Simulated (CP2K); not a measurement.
# Near-edge X-ray absorption of trifluoromethyloxirane by TDDFT

Wanted: line positions and strengths at the O K edge of trifluoromethyloxirane.

Method: linear-response TDDFT with core-valence separation, all-electron GAPW, in CP2K 2026.2.

This is a report of a sequence of runs, with most program output left out.

### Step 1. The structure

Bond lengths: F1–C2 1.353 Å, C2–F3 1.355 Å, C2–F4 1.352 Å, C2–C5 1.482 Å, C5–C6 1.507 Å, C5–O7 1.436 Å, C6–O7 1.437 Å, C5–H8 1.080 Å, C6–H9 1.084 Å, C6–H10 1.083 Å. Angles: F1–C2–F3 107.5°, F1–C2–F4 108.1°, F1–C2–C5 112.5°, F3–C2–F4 107.6°, F3–C2–C5 109.9°, F4–C2–C5 111.0°, C2–C5–C6 121.6°, C2–C5–O7 116.9°, C2–C5–H8 112.2°, C6–C5–O7 58.4°, C6–C5–H8 119.5°, O7–C5–H8 118.1°, C5–C6–O7 58.4°, C5–C6–H9 119.1°.

### Step 2. Geometry

The start structure is a rough guess, built from the bonding pattern.

The input, run.inp:

```
&GLOBAL
  PROJECT mol
  RUN_TYPE GEO_OPT
  PRINT_LEVEL LOW
  PREFERRED_DIAG_LIBRARY SCALAPACK
&END GLOBAL
&MOTION
  &GEO_OPT
    OPTIMIZER BFGS
    MAX_ITER 60
    MAX_FORCE 6.0E-4
    MAX_DR 6.0E-3
    RMS_DR 3.0E-3
  &END GEO_OPT
&END MOTION
&FORCE_EVAL
  &DFT
    BASIS_SET_FILE_NAME BASIS_MOLOPT_UZH
    POTENTIAL_FILE_NAME POTENTIAL_UZH
    CHARGE 0
    &MGRID
      CUTOFF 320
      REL_CUTOFF 40
    &END MGRID
    &SCF
      EPS_SCF 1.0E-6
      MAX_SCF 60
    &END SCF
    &XC
      &XC_FUNCTIONAL PBE
      &END XC_FUNCTIONAL
    &END XC
  &END DFT
  &SUBSYS
    &CELL
      ABC 12 12 12
      PERIODIC XYZ
    &END CELL
    &TOPOLOGY
      &CENTER_COORDINATES
      &END CENTER_COORDINATES
    &END TOPOLOGY
    &COORD
      F     1.153500    0.759600    1.258500
      C     1.190400    0.226100    0.015800
      F     1.473700    1.228600   -0.849900
      F     2.213700   -0.656700   -0.033300
      C    -0.087400   -0.421400   -0.362700
      C    -1.405800    0.043200    0.199500
      O    -0.770300   -1.158900    0.663200
      H    -0.052600   -0.844800   -1.355100
      H    -1.421600    0.890400    0.874800
      H    -2.293500   -0.066200   -0.410800
    &END COORD
    &KIND F
      BASIS_SET TZV2P-MOLOPT-PBE-GTH-q7
      POTENTIAL GTH-PBE-q7
    &END KIND
    &KIND C
      BASIS_SET TZV2P-MOLOPT-PBE-GTH-q4
      POTENTIAL GTH-PBE-q4
    &END KIND
    &KIND O
      BASIS_SET TZV2P-MOLOPT-PBE-GTH-q6
      POTENTIAL GTH-PBE-q6
    &END KIND
    &KIND H
      BASIS_SET TZV2P-MOLOPT-PBE-GTH-q1
      POTENTIAL GTH-PBE-q1
    &END KIND
  &END SUBSYS
&END FORCE_EVAL
```

The run is started by

```bash
$ OMP_NUM_THREADS=2 cp2k.psmp -i run.inp -o run.out
```

It took 4.4 min on 2 threads of Arm Neoverse V2, shared host; peak memory 0.99 GiB; 7.5 min of CPU time.

The optimisation converged. Bond lengths (Å): F1–C2 1.356, C2–F3 1.371, C2–F4 1.362, C2–C5 1.515, C5–C6 1.472, C5–O7 1.435, C6–O7 1.451, C–H 1.092 to 1.094.

### Step 3. O K edge, PBEh(45%), aug-cc-pVDZ

One atom of each bonding pattern is excited: O7 (bonded to 2 C).

The input, run.inp:

```
&GLOBAL
  PROJECT mol
  RUN_TYPE ENERGY
  PRINT_LEVEL LOW
  PREFERRED_DIAG_LIBRARY SCALAPACK
&END GLOBAL
&FORCE_EVAL
  &DFT
    BASIS_SET_FILE_NAME EMSL_BASIS_SETS
    POTENTIAL_FILE_NAME POTENTIAL
    AUTO_BASIS RI_XAS MEDIUM
    CHARGE 0
    &MGRID
      CUTOFF 300
      REL_CUTOFF 50
      NGRIDS 5
    &END MGRID
    &QS
      METHOD GAPW
    &END QS
    &POISSON
      PERIODIC NONE
      PSOLVER WAVELET
    &END POISSON
    &SCF
      SCF_GUESS ATOMIC
      EPS_SCF 1.0E-07
      MAX_SCF 60
    &END SCF
    &XC
      &XC_FUNCTIONAL
        &HYB_GGA_XC_PBEH
          _BETA 0.45
        &END HYB_GGA_XC_PBEH
      &END XC_FUNCTIONAL
      &HF
        FRACTION 0.45
        &MEMORY
          MAX_MEMORY 4800
        &END MEMORY
      &END HF
    &END XC
    &XAS_TDP
      &DONOR_STATES
        DEFINE_EXCITED BY_INDEX
        ATOM_LIST 7
        STATE_TYPES 1s
        N_SEARCH 7
        LOCALIZE
      &END DONOR_STATES
      TAMM_DANCOFF T
      N_EXCITED 30
      GRID O 150 200
      &KERNEL
        RI_REGION 3
        &XC_FUNCTIONAL
          &HYB_GGA_XC_PBEH
            _BETA 0.45
          &END HYB_GGA_XC_PBEH
        &END XC_FUNCTIONAL
        &EXACT_EXCHANGE
          FRACTION 0.45
        &END EXACT_EXCHANGE
      &END KERNEL
    &END XAS_TDP
    &LOCALIZE
    &END LOCALIZE
  &END DFT
  &SUBSYS
    &CELL
      ABC 13 13 13
      PERIODIC NONE
    &END CELL
    &TOPOLOGY
      &CENTER_COORDINATES
      &END CENTER_COORDINATES
    &END TOPOLOGY
    &COORD
      F     1.156654    0.781291    1.265224
      C     1.191272    0.235221    0.024233
      F     1.512712    1.222634   -0.871372
      F     2.226785   -0.649596    0.016078
      C    -0.118250   -0.415162   -0.373398
      C    -1.396920    0.060458    0.179155
      O    -0.794059   -1.177079    0.638106
      H    -0.081192   -0.866912   -1.369038
      H    -1.395461    0.869396    0.912352
      H    -2.301541   -0.060250   -0.421341
    &END COORD
    &KIND F
      BASIS_SET aug-cc-pVDZ
      POTENTIAL ALL
    &END KIND
    &KIND C
      BASIS_SET aug-cc-pVDZ
      POTENTIAL ALL
    &END KIND
    &KIND O
      BASIS_SET aug-cc-pVDZ
      POTENTIAL ALL
    &END KIND
    &KIND H
      BASIS_SET aug-cc-pVDZ
      POTENTIAL ALL
    &END KIND
  &END SUBSYS
&END FORCE_EVAL
```

Elapsed: 55 s, on 2 threads; peak memory 1.9 GiB.

188 basis functions. The leading line of an atom is its first one with 35 % of the strongest within 2.5 eV of its lowest line over the strength cut. The first lines with a strength over 0.0015, states within 0.01 eV together:

| atom | energy (eV) | states | strength, one atom |
| --- | --- | --- | --- |
| O7 (bonded to 2 C) | 530.84 | 1 | 0.0425 |
|  | 531.04 | 1 | 0.0408 |
|  | 534.51 | 1 | 0.0096 |
|  | 534.64 | 1 | 0.0042 |
|  | 535.17 | 1 | 0.0043 |
|  | 535.31 | 1 | 0.0023 |
|  | 535.63 | 1 | 0.0028 |

On this uncorrected scale the thresholds (GW2X ionisation energy less its shift, from the run below) lie at O7 534.5 eV; lines above them are discretised continuum.

Broadened with Gaussians of full width 0.5 eV, alike atoms added (oscillator strength per eV; rows of zeros left out):

| E (eV) | sum |
| --- | --- |
| 530.25 | 0.002 |
| 530.50 | 0.026 |
| 530.75 | 0.104 |
| 531.00 | 0.135 |
| 531.25 | 0.059 |
| 531.50 | 0.008 |
| 532.50 | 0.001 |
| 532.75 | 0.002 |
| 533.00 | 0.001 |
| 533.25 | 0.001 |
| 533.50 | 0.001 |
| 533.75 | 0.002 |
| 534.00 | 0.002 |
| 534.25 | 0.010 |
| 534.50 | 0.024 |
| 534.75 | 0.019 |
| 535.00 | 0.012 |
| 535.25 | 0.014 |
| 535.50 | 0.011 |
| 535.75 | 0.007 |
| 536.00 | 0.002 |
| 536.25 | 0.001 |
| 536.50 | 0.002 |
| 536.75 | 0.003 |
| 537.00 | 0.008 |
| 537.25 | 0.013 |
| 537.50 | 0.012 |
| 537.75 | 0.010 |
| 538.00 | 0.009 |
| 538.25 | 0.009 |
| 538.50 | 0.010 |
| 538.75 | 0.009 |
| 539.00 | 0.006 |
| 539.25 | 0.003 |
| 539.50 | 0.004 |
| 539.75 | 0.006 |
| 540.00 | 0.005 |
| 540.25 | 0.009 |

### Step 4. GW2X correction, O K edge

Changed: GW2X switched on. The orbitals of the earlier run with this functional and basis are copied in, so most of the SCF is skipped.

run.inp, as its differences from that of step 3:

```diff
@@ -25,3 +25,3 @@
     &SCF
-      SCF_GUESS ATOMIC
+      SCF_GUESS RESTART
       EPS_SCF 1.0E-07
@@ -64,2 +64,4 @@
       &END KERNEL
+      &GW2X
+      &END GW2X
     &END XAS_TDP
```

The job ended after 20 s (2 threads; peak memory 2 GiB; 34 s of CPU time).

The closing ENERGY line (-488.528 Ha) differs from the SCF total energy (-490.421 Ha); it is printed after the GW2X step and isn't used here.

Against PBEh(45%) in aug-cc-pVDZ, the leading line moves by +4.77 eV, to 535.61 eV.

| atom | GW2X shift (eV) | core ionisation energy (eV) | leading line (eV) | term value (eV) |
| --- | --- | --- | --- | --- |
| O7 | 4.77 | 539.29 | 535.61 | 3.68 |

### Step 5. Another functional, O K edge

Changed: functional from PBEh(45%) to PBE0.

run.inp, as its differences from that of step 3:

```diff
@@ -32,3 +32,2 @@
         &HYB_GGA_XC_PBEH
-          _BETA 0.45
         &END HYB_GGA_XC_PBEH
@@ -36,3 +35,3 @@
       &HF
-        FRACTION 0.45
+        FRACTION 0.25
         &MEMORY
@@ -57,3 +56,2 @@
           &HYB_GGA_XC_PBEH
-            _BETA 0.45
           &END HYB_GGA_XC_PBEH
@@ -61,3 +59,3 @@
         &EXACT_EXCHANGE
-          FRACTION 0.45
+          FRACTION 0.25
         &END EXACT_EXCHANGE
```

Elapsed: 53 s, on 2 threads; peak memory 1.9 GiB.

Against PBEh(45%) in aug-cc-pVDZ, the leading line moves by -7.91 eV, to 522.93 eV; the strength of O7's goes from 0.0425 to 0.0290. The next line of O7 over the strength cut lies 0.12 eV higher, against 0.20.

### Step 6. Another basis, O K edge

Changed: basis from aug-cc-pVDZ to 6-311G**.

run.inp, as its differences from that of step 3:

```diff
@@ -90,3 +90,3 @@
     &KIND F
-      BASIS_SET aug-cc-pVDZ
+      BASIS_SET 6-311G**
       POTENTIAL ALL
@@ -94,3 +94,3 @@
     &KIND C
-      BASIS_SET aug-cc-pVDZ
+      BASIS_SET 6-311G**
       POTENTIAL ALL
@@ -98,3 +98,3 @@
     &KIND O
-      BASIS_SET aug-cc-pVDZ
+      BASIS_SET 6-311G**
       POTENTIAL ALL
@@ -102,3 +102,3 @@
     &KIND H
-      BASIS_SET aug-cc-pVDZ
+      BASIS_SET 6-311G**
       POTENTIAL ALL
```

Elapsed: 31 s, on 2 threads; peak memory 1.4 GiB.

Against PBEh(45%) in aug-cc-pVDZ, the leading line moves by -0.62 eV, to 530.22 eV; the strength of O7's goes from 0.0425 to 0.0476. The next line of O7 over the strength cut lies 0.30 eV higher, against 0.20.

| atom | energy (eV) | states | strength, one atom |
| --- | --- | --- | --- |
| O7 (bonded to 2 C) | 530.22 | 1 | 0.0476 |
|  | 530.52 | 1 | 0.0461 |
|  | 533.93 | 1 | 0.0017 |
|  | 534.97 | 1 | 0.0016 |

### Step 7. Scalar relativity, O K edge

Changed: relativity from none to ZORA.

run.inp, as its differences from that of step 3:

```diff
@@ -29,2 +29,7 @@
     &END SCF
+    &RELATIVISTIC
+      METHOD ZORA
+      ZORA_TYPE MP
+      TRANSFORMATION ATOM
+    &END RELATIVISTIC
     &XC
```

Elapsed: 55 s, on 2 threads; peak memory 1.9 GiB.

Against PBEh(45%) in aug-cc-pVDZ, the leading line moves by +0.95 eV, to 531.79 eV.

### Step 8. The O K edge level by level

| level | exact exchange (%) | O7 (eV) |
| --- | --- | --- |
| PBE0 | 25 | 522.93 |
| PBEh(45%) | 45 | 530.84 |
| PBEh(45%) + GW2X | 45 | 535.61 |

Leading lines.

### Step 9. Summary of results

```yaml
o_1s_ionisation_energy_pbeh_45_gw2x: O7 539.29 eV
o_k_edge_leading_lines_pbeh_45_gw2x: O7 535.61 eV
```

In words: ZORA raises the O K line by 0.95 eV in this basis. At the O K edge the leading line of O7 moves from 522.9 eV (PBE0) to 530.8 eV (PBEh(45%)); with GW2X it lies at 535.6 eV (PBEh(45%)). Lines are vertical, at one geometry, with no vibrational structure. GW2X ionisation energies and lines can be off by 1 to 2 eV either way, and a good line position may hide errors that cancel. These values hold no scalar relativity, about 0.4 eV for O 1s. Rydberg lines, and the discretised continuum above threshold, depend on the basis and the box.

[Logs are printed without paths, hosts, clocks, repeated set-up lines and the standing remarks that a program may print on its own settings, such as how far it seeks lower states.]

[Hosts, paths, dates, database ids (printed as entryN), source tags and the programs' standing remarks are cut or masked in the printed files.]
